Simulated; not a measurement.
**Hg2Ge (model cell, started as cuprite): phonon inputs changed**

Aim: a phonon run on Hg2Ge (model cell, started as cuprite) at the usual settings, then tests of other inputs against it.

Calculated with an electronic-structure code; DFT PBEsol, scalar-relativistic, plane waves, PAW.

The structure was built from a prototype and need not be the compound's stable phase.

In doubt: the program warns that the response may not be converged on this k-mesh, which bears on the force constants and all frequencies.

### 1. Starting point

Symmetry: Pn-3m, No. 224, cubic system. Conventional cell: a = 5.799 Å, b = 5.799 Å, c = 5.799 Å, α = 90.00°, β = 90.00°, γ = 90.00°. Nearest to Ge lie 4 Hg at 2.51 Å. Nearest to Hg lie 2 Ge at 2.51 Å. Farther neighbours are not listed.

As a file:

```cif
data_structure
_symmetry_space_group_name_H-M 'P 1'
_symmetry_Int_Tables_number 1
_cell_length_a 5.7987
_cell_length_b 5.7987
_cell_length_c 5.7987
_cell_angle_alpha 90.000
_cell_angle_beta 90.000
_cell_angle_gamma 90.000
_cell_volume 194.98
loop_
_atom_site_label
_atom_site_type_symbol
_atom_site_fract_x
_atom_site_fract_y
_atom_site_fract_z
_atom_site_occupancy
Ge1 Ge 0.00000 0.00000 0.00000 1
Ge2 Ge 0.50000 0.50000 0.50000 1
Hg3 Hg 0.25000 0.25000 0.25000 1
Hg4 Hg 0.75000 0.75000 0.25000 1
Hg5 Hg 0.75000 0.25000 0.75000 1
Hg6 Hg 0.25000 0.75000 0.75000 1
```

### 2. Phonons on a q mesh

The cell comes from relaxations at this level that are not shown. The mesh has a single point along some directions, so zone-edge points there are not solved. Linear response on a 1×1×1 q mesh gives force constants as far as a supercell of that size would.

Contents of input.yaml:

```yaml
crystal:
  lattice:
    - [5.7986974218, 0.0, 0.0]
    - [0.0, 5.7986974218, 0.0]
    - [0.0, 0.0, 5.7986974218]
  atoms:
    - { symbol: Ge, position: [0.0, 0.0, 0.0] }
    - { symbol: Ge, position: [0.5, 0.5, 0.5] }
    - { symbol: Hg, position: [0.25, 0.25, 0.25] }
    - { symbol: Hg, position: [0.75, 0.75, 0.25] }
    - { symbol: Hg, position: [0.75, 0.25, 0.75] }
    - { symbol: Hg, position: [0.25, 0.75, 0.75] }
kpoints:
  mp_grid: { grid: [4, 4, 4] }
hamiltonian:
  xc: pbesol
scf:
  occupations: { method: fixed }
output:
  eigenvalues: true
phonons:
  method: dfpt
  dielectric: true
  rigid_motions: translations
  raman: true
  qmesh: [1, 1, 1]
  temperatures: { t_max: 1000, t_step: 50 }
  qpath:
    path:
      - [[0.0, 0.0, 0.0], [0.0, 0.5, 0.0], [0.5, 0.5, 0.0], [0.0, 0.0, 0.0], [0.5, 0.5, 0.5], [0.0, 0.5, 0.0]]
      - [[0.5, 0.5, 0.5], [0.5, 0.5, 0.0]]
    npoints: 10
```

On the command line:

```console
dft run input.yaml --threads 8 --pin off --max-ram 14336MiB --backend cpu --events-out ev --progress --plain --runs-dir out
```

Numbers of over 12 decimals in the logs are rounded to 6 here.

Output:

```text
Warning: phonons: the dynamical matrix that this run interpolates holds no multipole term above the dipole-dipole one, and a site of this crystal is no centre of inversion, so its interpolated transverse optical and acoustic branches and sound speeds can stay off near Gamma, and the density of states and the thermodynamics with them. What a run solves at a wave vector of phonons.qpoints, Gamma apart, where the deck admits one, is free of this, and under fd what a larger phonons.supercell samples
Engine: dft, aarch64-unknown-linux-gnu
Pseudopotentials: kind: paw
Pseudopotential: Ge, paw, valence charge 14, recommended cutoff 420 eV (normal), Ge.paw
Pseudopotential: Hg, paw, valence charge 20, recommended cutoff 420 eV (normal), Hg.paw
Functional definition: PBEsol
  exchange = pbesol_x
  correlation = pbesol_c
Crystal: 6 atoms, lattice volume = 194.981 Å³
Basis set: ecut = 420 eV, 3791 PW (Γ), exchange–correlation on 80×80×80 points (8 copies of the dense FFT grid, shifted against one another)
Bands: 65, of which v1, the nominal top of the filled ones, is band 54 counted from 1 (53 counted from 0)
Symmetry: 48 space group operations
k-points: 24 of 64 (irreducible under 2 space group operations, time reversal used)
Non-local potential: Ge, projectors of the file, l = 0: 2, l = 1: 2, l = 2: 3, l = 3: 1
Non-local potential: Hg, projectors of the file, l = 0: 3, l = 1: 2, l = 2: 2, l = 3: 1
PAW form: soft (Blöchl's): semilocal exchange-correlation on the pseudo side does not see the compensation charge
PAW frozen core: Ge, regenerated for the run's functional, and the local potential with it (the file was generated under x = pbe(κ = 0.804, μ = 0.219515), c = pbe(β = 0.066725))
PAW frozen core: Hg, regenerated for the run's functional, and the local potential with it (the file was generated under x = pbe(κ = 0.804, μ = 0.219515), c = pbe(β = 0.066725))
PAW one-centre angular grid: Ge, 590 points (default); XC on 64 Gauss nodes
PAW one-centre angular grid: Hg, 590 points (default); XC on 64 Gauss nodes
Initial density: superposition of atomic densities (neutral atoms: chi_scale 0, normalization atom), corrected by the library's trained network
Initial wavefunctions: pseudopotential atomic-orbital guess
Functional: x = pbesol(κ = 0.804, μ = 0.123457), c = pbesol(β = 0.046)
SCF iter   1: F=—  HF=-63177.842859 eV  |F-HF|=—  |Δ(HF+E_count)|=         —  Δρ=2.49e-3  dr2=2.66e-2  ethr=1.77e-3  ⟨swp⟩=4.9  Hψ=4949  notcnv=0  defer=210
preconditioner: auto → Resta (q_TF=auto, 2.472 Å⁻¹)  ε∞=3.5  [insulator: Δε(μ)=0.777 eV  Ē_g=14.734 eV  n_scr=56 (ndim 8)  ℏωp=23.2 eV  f_vac=0.202  ε∞_Penn≈3.5]
SCF iter   2: F=—  HF=-63177.838913 eV  |F-HF|=—  |Δ(HF+E_count)|=   3.95e-3  Δρ=1.17e-3  dr2=5.49e-3  ethr=2.47e-5  ⟨swp⟩=2.2  Hψ=2435  notcnv=0  defer=209
SCF iter   3: F=—  HF=-63177.838693 eV  |F-HF|=—  |Δ(HF+E_count)|=   2.21e-4  Δρ=3.27e-4  dr2=4.22e-4  ethr=5.08e-6  ⟨swp⟩=2.0  Hψ=2157  notcnv=0  defer=209
SCF iter   4: F=—  HF=-63177.838979 eV  |F-HF|=—  |Δ(HF+E_count)|=   2.86e-4  Δρ=1.55e-4  dr2=7.32e-5  ethr=3.91e-7  ⟨swp⟩=2.0  Hψ=2114  notcnv=0  defer=194
SCF iter   5: F=—  HF=-63177.839050 eV  |F-HF|=—  |Δ(HF+E_count)|=   7.11e-5  Δρ=3.59e-5  dr2=1.93e-6  ethr=6.78e-8  ⟨swp⟩=2.0  Hψ=2151  notcnv=0  defer=120
SCF iter   6: F=—  HF=-63177.839053 eV  |F-HF|=—  |Δ(HF+E_count)|=   2.46e-6  Δρ=1.63e-5  dr2=4.50e-7  ethr=1.79e-9  ⟨swp⟩=2.0  Hψ=2357  notcnv=0  defer=115
SCF iter   7: F=—  HF=-63177.839053 eV  |F-HF|=—  |Δ(HF+E_count)|=   4.86e-9  Δρ=4.06e-6  dr2=5.10e-8  ethr=4.17e-10  ⟨swp⟩=2.0  Hψ=2357  notcnv=0  defer=115
SCF iter   8: F=—  HF=-63177.839053 eV  |F-HF|=—  |Δ(HF+E_count)|=   5.85e-8  Δρ=1.18e-6  dr2=3.29e-9  ethr=4.72e-11  ⟨swp⟩=2.0  Hψ=2357  notcnv=0  defer=115
SCF iter   9: F=—  HF=-63177.839053 eV  |F-HF|=—  |Δ(HF+E_count)|=   5.49e-9  Δρ=2.20e-7  dr2=1.38e-10  ethr=3.04e-12  ⟨swp⟩=2.0  Hψ=2116  notcnv=0  defer=115
SCF iter  10: F=-63177.839053 eV  HF=-63177.839053 eV  |F-HF|=1.46e-11  |Δ(HF+E_count)|=  9.46e-11  Δρ=3.95e-8  dr2=3.65e-12  ethr=1.00e-12  ⟨swp⟩=12.8  Hψ=8469  notcnv=0
SCF 1 converged in 10 iterations: F = -63177.839053 eV  dr2 = 3.65e-12
  greatest PAW one-centre occupation: 1.000 electrons in one spin orbital (limit 2), on the Hg atom at site 5 (counted from 0), in its partial waves of l = 0
DFPT response loops at Γ: preconditioner auto → none (the input reference at scf.mixing.eps_inf says where Resta's filter doesn't serve); β = 0.50; Broyden in place of MSR1
── the response to a field inside a basis, on 8×8×8 k-points: an SCF that follows is theirs, and a resumed run solves both again ──
Bands: 55, of which v1, the nominal top of the filled ones, is band 54 counted from 1 (53 counted from 0)
k-points: 20
Initial density: handed on by an earlier stage of this run
Initial wavefunctions: pseudopotential atomic-orbital guess (no wavefunctions were taken with the density)
Eigensolver: Dense (20 Hₖ)
SCF iter   1: F=—  HF=-63177.506404 eV  |F-HF|=—  |Δ(HF+E_count)|=         —  Δρ=4.51e-4  dr2=3.36e-4  ethr=1.00e-1
preconditioner: auto → Resta (q_TF=auto, 2.472 Å⁻¹)  ε∞=4.7  [insulator: Δε(μ)=0.788 eV  Ē_g=11.983 eV  n_scr=56 (ndim 8)  ℏωp=23.2 eV  f_vac=0.196  ε∞_Penn≈4.7]
SCF iter   2: F=—  HF=-63177.506356 eV  |F-HF|=—  |Δ(HF+E_count)|=   4.84e-5  Δρ=2.35e-4  dr2=1.20e-4  ethr=3.11e-7
SCF iter   3: F=—  HF=-63177.506346 eV  |F-HF|=—  |Δ(HF+E_count)|=   9.32e-6  Δρ=6.35e-5  dr2=1.20e-5  ethr=1.11e-7
SCF iter   4: F=—  HF=-63177.506344 eV  |F-HF|=—  |Δ(HF+E_count)|=   1.82e-6  Δρ=2.14e-5  dr2=9.94e-7  ethr=1.12e-8
SCF iter   5: F=—  HF=-63177.506345 eV  |F-HF|=—  |Δ(HF+E_count)|=   2.75e-7  Δρ=1.07e-5  dr2=2.40e-7  ethr=9.21e-10
SCF iter   6: F=—  HF=-63177.506345 eV  |F-HF|=—  |Δ(HF+E_count)|=   3.13e-7  Δρ=1.50e-6  dr2=4.54e-9  ethr=2.23e-10
SCF iter   7: F=—  HF=-63177.506345 eV  |F-HF|=—  |Δ(HF+E_count)|=   9.30e-9  Δρ=2.55e-7  dr2=1.67e-10  ethr=4.20e-12
SCF iter   8: F=-63177.506345 eV  HF=-63177.506345 eV  |F-HF|=3.64e-11  |Δ(HF+E_count)|=  2.62e-10  Δρ=7.43e-8  dr2=1.75e-11  ethr=1.00e-12
SCF 1 converged in 8 iterations: F = -63177.506345 eV  dr2 = 1.75e-11
DFPT response loops at Γ: mixed as the last ones told, above
DFPT response loops at Γ: mixed as the last ones told, above
WARN: field response: ε∞ stands inside a basis, on 8×8×8 points; the force constants stand on the 4×4×4 k-mesh, whose period is 8.01 times the interband length at k = (0.0000, 0.0000, 0.0000), direct gap 1.099 eV, under 14: take them and everything formed from them as unconverged, and compare with a denser kpoints.mp_grid
SCF converged after 10 iterations
Free energy (F): -63177.839053 eV
Harris-Foulkes:  -63177.839053 eV  (|F-HF|=1.46e-11)
Internal energy: -63177.839053 eV  (E = F + TS)
E sigma→0 (E₀):  -63177.839053 eV
Fermi energy:    7.380930 eV
--- Per-component energies (eV) ---
  E_band       = -2426.475019
  E_kinetic    = 2639.588050
  E_local      = -18934.411969  (includes V_loc(G=0)·N_el)
  E_nonlocal   = 1141.196784
  E_hartree    = 8152.360450
  E_xc         = -1024.209292
  E_vxc        = -1173.905891  (∫ρ·V_xc dr)
  E_paw        = -43160.740664  (= ΣΔE_a)
  E_vpaw       = -2403.666874  (= ΣTr[D̂ρ^β])
  E_aug_tail   = 0.004170  (compensation charges beyond the density's cutoff)
  E_ewald      = -11994.777060
  E_core_change = 3.150478  (= ΣΔE_core)
  E_smearing   = -0.000000  (= −TS)
  E_closure    = -0.000000  (closes the sum)
  Σ components = -63177.839053   (vs F -63177.839053, Δ=0.00e0)
--- Band table (eV; the first three rows and the last of 24) ---
  k-point 0: bands = [... 50 lower, 4.2325, 6.9989, 6.9989, 6.9989, 8.0981, 8.0981, 8.2704, 12.0665, ... 7 higher]
  k-point 1: bands = [... 50 lower, 4.2189, 5.6758, 7.0796, 7.0796, 8.4761, 9.0753, 9.7066, 11.0061, ... 7 higher]
  k-point 2: bands = [... 50 lower, 4.3118, 4.3118, 7.1495, 7.1495, 9.5235, 9.5235, 10.9393, 10.9393, ... 7 higher]
  k-point 23: bands = [... 50 lower, 3.5603, 5.6465, 5.6465, 5.6465, 10.2147, 10.5887, 10.5887, 10.5887, ... 7 higher]
--- Phonons (Γ-DFPT): 2 representative perturbations + reference, on 24 of 64 k-points (Σ response iterations 7) ---
  k mesh reduced under 2 symmetry operations, with k and −k counted as one. Each operation leaves every solved perturbation unchanged. A smaller set is not considered because the run solves the response to a homogeneous field
  ASR residual: 2.509e-5 → 0.000e0 eV/Å²; symmetrization residual: 5.733e-6 eV/Å²
  ASR residual per site (eV/Å²): 2.51e-5 2.51e-5 2.22e-5 2.22e-5 2.22e-5 2.22e-5
  Γ frequencies (cm⁻¹): 0.00 0.00 0.00 15.21 15.21 15.21 56.49 56.49 56.49 62.92 62.92 142.82 183.91 183.91 183.91 240.29 240.29 240.29
  ε∞ (high-frequency dielectric tensor):
       13.643058     0.000000     0.000000
        0.000000    13.643058    -0.000000
        0.000000    -0.000000    13.643058
  ε⁰ (static dielectric tensor: ions relaxed, cell fixed):
       17.490877     0.000000     0.000000
        0.000000    17.490877    -0.000000
        0.000000    -0.000000    17.490877
  ε⁰ − ε∞ (ionic part):
        3.847819     0.000000     0.000000
        0.000000     3.847819    -0.000000
        0.000000    -0.000000     3.847819
  softest optical mode at Γ: 15.21 cm⁻¹; the repairs (sum rule, projections) moved no ω² at Γ by more than (0.69 cm⁻¹)²
  Born effective charges Z* (e; rows j = field, columns β = displacement):
    site 0:
        -0.31215    0.00000   -0.00000
        -0.00000   -0.31215   -0.00000
         0.00000   -0.00000   -0.31215
    site 1:
        -0.31215    0.00000    0.00000
        -0.00000   -0.31215   -0.00000
         0.00000   -0.00000   -0.31215
    site 2:
         0.15608    1.32386    1.32386
         1.32386    0.15608    1.32386
         1.32386    1.32386    0.15608
    site 3:
         0.15608    1.32386   -1.32386
         1.32386    0.15608   -1.32386
        -1.32386   -1.32386    0.15608
    site 4:
         0.15608   -1.32386    1.32386
        -1.32386    0.15608   -1.32386
         1.32386   -1.32386    0.15608
    site 5:
         0.15608   -1.32386   -1.32386
        -1.32386    0.15608    1.32386
        -1.32386    1.32386    0.15608
  Z* charge neutrality: 1.523e-1 e pre-enforcement
  solved inside a basis spanned on kpoints, on 8×8×8 k-points transformed towards the longest dipole: ε∞ is read to err by 1.2e-1, Z* by 6.5e-2 e (field_mesh: kpoints solves on kpoints); Z* is corrected for what the basis lacks
  Raman tensors (in the event stream and the table raman_tensors.tsv): an entry may err by 6.1e1 Å², one of the second-order susceptibility by 2.3e-17 pm/V (basis, points and sum rule); their sum over the sites missed zero by 7.105e-15 Å² ahead of its enforcement
  optical modes at Γ without the LO–TO term, one row a degenerate level:
      ω (cm⁻¹)  modes    IR ((D/Å)²/amu)  static Raman (Å⁴/amu)  depolarisation
         15.21      3             0.0000                 0.0000               —
         56.49      3             3.2690                 0.0000               —
         62.92      2             0.0000                 0.0000               —
        142.82      1             0.0000                 0.0000               —
        183.91      3             0.0000              2558.6932           0.750
        240.29      3             1.7881                 0.0000               —
  optical modes at Γ + LO–TO along q̂ = [1.0000, 0.0000, 0.0000]:
      ω (cm⁻¹)  modes    IR ((D/Å)²/amu)  static Raman (Å⁴/amu)  depolarisation
         15.21      3             0.0000                 0.0000               —
         56.49      2             2.1794                 0.0000               —
         62.92      2             0.0000                 0.0000               —
         63.70      1             1.0704                 0.0000               —
        142.82      1             0.0000                 0.0000               —
        183.91      3             0.0000              2558.6932           0.750
        240.29      2             1.1920                 0.0000               —
        241.30      1             0.6153                 0.0000               —
  optical modes at Γ + LO–TO along q̂ = [0.0000, 1.0000, 0.0000]:
      ω (cm⁻¹)  modes    IR ((D/Å)²/amu)  static Raman (Å⁴/amu)  depolarisation
         15.21      3             0.0000                 0.0000               —
         56.49      2             2.1794                 0.0000               —
         62.92      2             0.0000                 0.0000               —
         63.70      1             1.0704                 0.0000               —
        142.82      1             0.0000                 0.0000               —
        183.91      3             0.0000              2558.6932           0.750
        240.29      2             1.1920                 0.0000               —
        241.30      1             0.6153                 0.0000               —
  optical modes at Γ + LO–TO along q̂ = [0.0000, 0.0000, 1.0000]:
      ω (cm⁻¹)  modes    IR ((D/Å)²/amu)  static Raman (Å⁴/amu)  depolarisation
         15.21      3             0.0000                 0.0000               —
         56.49      2             2.1794                 0.0000               —
         62.92      2             0.0000                 0.0000               —
         63.70      1             1.0704                 0.0000               —
        142.82      1             0.0000                 0.0000               —
        183.91      3             0.0000              2558.6932           0.750
        240.29      2             1.1920                 0.0000               —
        241.30      1             0.6153                 0.0000               —
--- Phonons (arbitrary-q DFPT): 1 irreducible q on the 1×1×1 mesh ---
  q = [0.0000, 0.0000, 0.0000] (star 1, of the zone-centre solve; hermiticity 8.58e-7, symmetrization 2.47e-7): -0.00 0.00 0.00 15.21 15.21 15.21 56.49 56.49 56.49 62.92 62.92 142.82 183.91 183.91 183.91 240.29 240.29 240.29
  sum rule: each row above includes the acoustic sum rule's correction from the zone centre's row sums; it moved no ω² by more than (0.31 cm⁻¹)²
  mesh force constants: q→R imaginary residual 0.00e0; ASR residual 2.509e-5 → 0.000e0 eV/Å²; symmetrization residual 5.329e-15 eV/Å²
  interpolated dispersion: 63 rows × 18 modes
  density of states and harmonic sums: on the 11×11×11 q-mesh, interpolated from the force constants of a 1×1×1 supercell (with the dipole–dipole term)
  largest difference from the sums on the solved wave vectors: F 5.49e-1 eV, S 7.33e-4 and C_V 1.84e-4 eV/K
  zero-point energy: 0.112913 eV/cell   skipped modes (ω ≤ 0): 56, of them read as no rigid motion or as one in doubt: 53 (8.565e-1 modes/cell left out, lowest -17.45 cm⁻¹)   left out of the sums: 4.77e-2 of the cell's modes: C_V's classical limit lies that fraction below 3 k_B per atom; for a crystal, a wire or a layer, F and S can be off by more, and a phonons.interpolated_qmesh denser along its periods is the remedy for the sampling
```

Run time: 5.4 min. Hardware: 8 threads of Arm Neoverse V1, shared host; peak memory 2.4 GiB.

Numbers from this step:

- gap on the k-mesh: 0.7171 eV
- volume per atom: 32.50 Å³
- sum-rule residual before enforcement: 2.51e-5 eV/Å²
- miss of the charge sum rule: 0.1523 e
- estimated error of the dielectric tensor: 0.1249
- estimated error of the Born charges: 0.06471 e
- point group: m-3m
- highest optical mode at the zone centre (no LO-TO term): 240.3 cm⁻¹
- lowest optical zone-centre mode: 15.21 cm⁻¹
- mean high-frequency dielectric constant: 13.64
- largest Born charge (third of the trace): -0.3122 e
- mean static dielectric constant: 17.49
- top of the zone-centre spectrum with the field: 241.3 cm⁻¹
- lowest mode on the q mesh (acoustic modes at Γ apart): 15.21 cm⁻¹
- highest frequency at a solved wavevector (no LO-TO term at Γ): 240.3 cm⁻¹

Frequencies (cm⁻¹) solved at each irreducible wavevector; negative means imaginary. Frequencies by wavevector, by row:

```csv
q in reciprocal lattice units,star,mode 1,mode 2,mode 3,mode 4,mode 16,mode 17,mode 18
0 0 0,1,0,0,0,15.2,240.3,240.3,240.3
```

Symmetry leaves 1 wavevectors to solve. The lowest mode among them, the acoustic zeros apart, lies at Γ and is real, 15.2 cm⁻¹.

The log warns of the k mesh: “the force constants stand on the 4×4×4 k-mesh, whose period is 8.01 times the interband length at k = (0.0000, 0.0000, 0.0000), direct gap 1.099 eV, under 14: take them and everything formed from them as unconverged”.

(Continued in part 2 of 2.)

[Logs are printed without paths, hosts, clocks, repeated set-up lines and the standing remarks that a program may print on its own settings, such as how far it seeks lower states.]

[Hosts, paths, dates, database ids (printed as entryN), source tags and the programs' standing remarks are cut or masked in the printed files.]
